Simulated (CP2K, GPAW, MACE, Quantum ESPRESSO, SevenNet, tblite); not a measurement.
# Predicting plane-wave site energies from CP2K double zeta, PBE: P in place of N in random wurtzite alloy of AlN and GaN (72 atoms)

The cell holds 72 atoms: 32 Ga, 36 N and 4 Al. Its edges and angles: a = 9.541 Å, b = 9.541 Å, c = 10.325 Å, α = 90.0°, β = 90.0°, γ = 120.0°. It derives from AlN (wurtzite), repeated 3×3×2. Wurtzite AlN, 3 x 3 x 2 conventional cells, 32 of 36 Al sites given to Ga at random (x = 0.889), lattice by Vegard's rule (a = 3.18 Å, c = 5.162 Å); not relaxed, displaced by a Gaussian of 0.02 Å. Then the atoms were relaxed with MACE MPA-0 medium in the fixed cell.

Calculated with Quantum ESPRESSO 7.5: PBE; plane waves, SSSP efficiency, 70/560 Ry; k-points Γ. The cheaper level is PBE; DZVP-MOLOPT-SR, GTH-PBE potentials, 800 Ry; k-points Γ. Each row is one cell with P in place of N, relaxed with MACE MPA-0 medium; both levels solve the same cells, and energies are counted from site N72 at each level.

| energy from CP2K double zeta, PBE (eV) | energy from plane waves (eV) | site |
| --- | --- | --- |
| 0.000 | 0 | N72 |
| 0.143 | ? | ? |
| 0.149 | 0.1266 | N4 |
| 0.434 | 0.4226 | N18 |
| 0.752 | 0.7256 | N14 |

**Question.** Fit a straight line to the rows given and interpolate to the withheld row.

**Working.**

Take u as the energy from CP2K double zeta, PBE and v as that from plane waves.

| u (eV) | v (eV) |
| --- | --- |
| 0 | 0 |
| 0.148929 | 0.126636 |
| 0.433731 | 0.422640 |
| 0.752439 | 0.725558 |

With n = 4: mean u = 0.333775, mean v = 0.318709, Σ(u − ū)² = 0.33084, Σ(u − ū)(v − v̄) = 0.32260. Slope b = 0.32260 / 0.33084 = 0.97509; intercept a = v̄ − b ū = -0.0067513.

At the withheld site u = 0.1426, and v = a + b u.

Prediction at 0.143: 0.1323 eV. The run gave 0.1219 eV, so the fit is high by 0.010 eV (8.5 % of the value).

The slope of 0.98 says that CP2K double zeta, PBE spreads the sites about as widely as plane waves do. Taken as it stands, without the line, its value misses the withheld site by 0.021 eV. Among the rows given, the largest miss of the fit is at 0.149, by 0.012 eV (1.6 % of the range of the table).

Limits: Few sites, one cell. The geometries are those of MACE MPA-0 medium, not of DFT.

Measured cost of this study's runs, whether or not they are used above (72 atoms), on shared hosts:

| program | run | level | formula | k-mesh | basis | hardware | runs | wall time |
| --- | --- | --- | --- | --- | --- | --- | --- | --- |
| Quantum ESPRESSO's pw.x | SCF | PBE | AlGa8N9 | 1×1×1 | – | 4 MPI ranks of Arm Neoverse V1 | 1 | 5.1 min |
| Quantum ESPRESSO's pw.x | SCF | PBE | Al4Ga32PN35 | 1×1×1 | – | 4 MPI ranks of Arm Neoverse V1 | 5 | 6.8 to 7.6 min each |

[Hosts, paths, dates, database ids (printed as entryN), source tags and the programs' standing remarks are cut or masked in the printed files.]
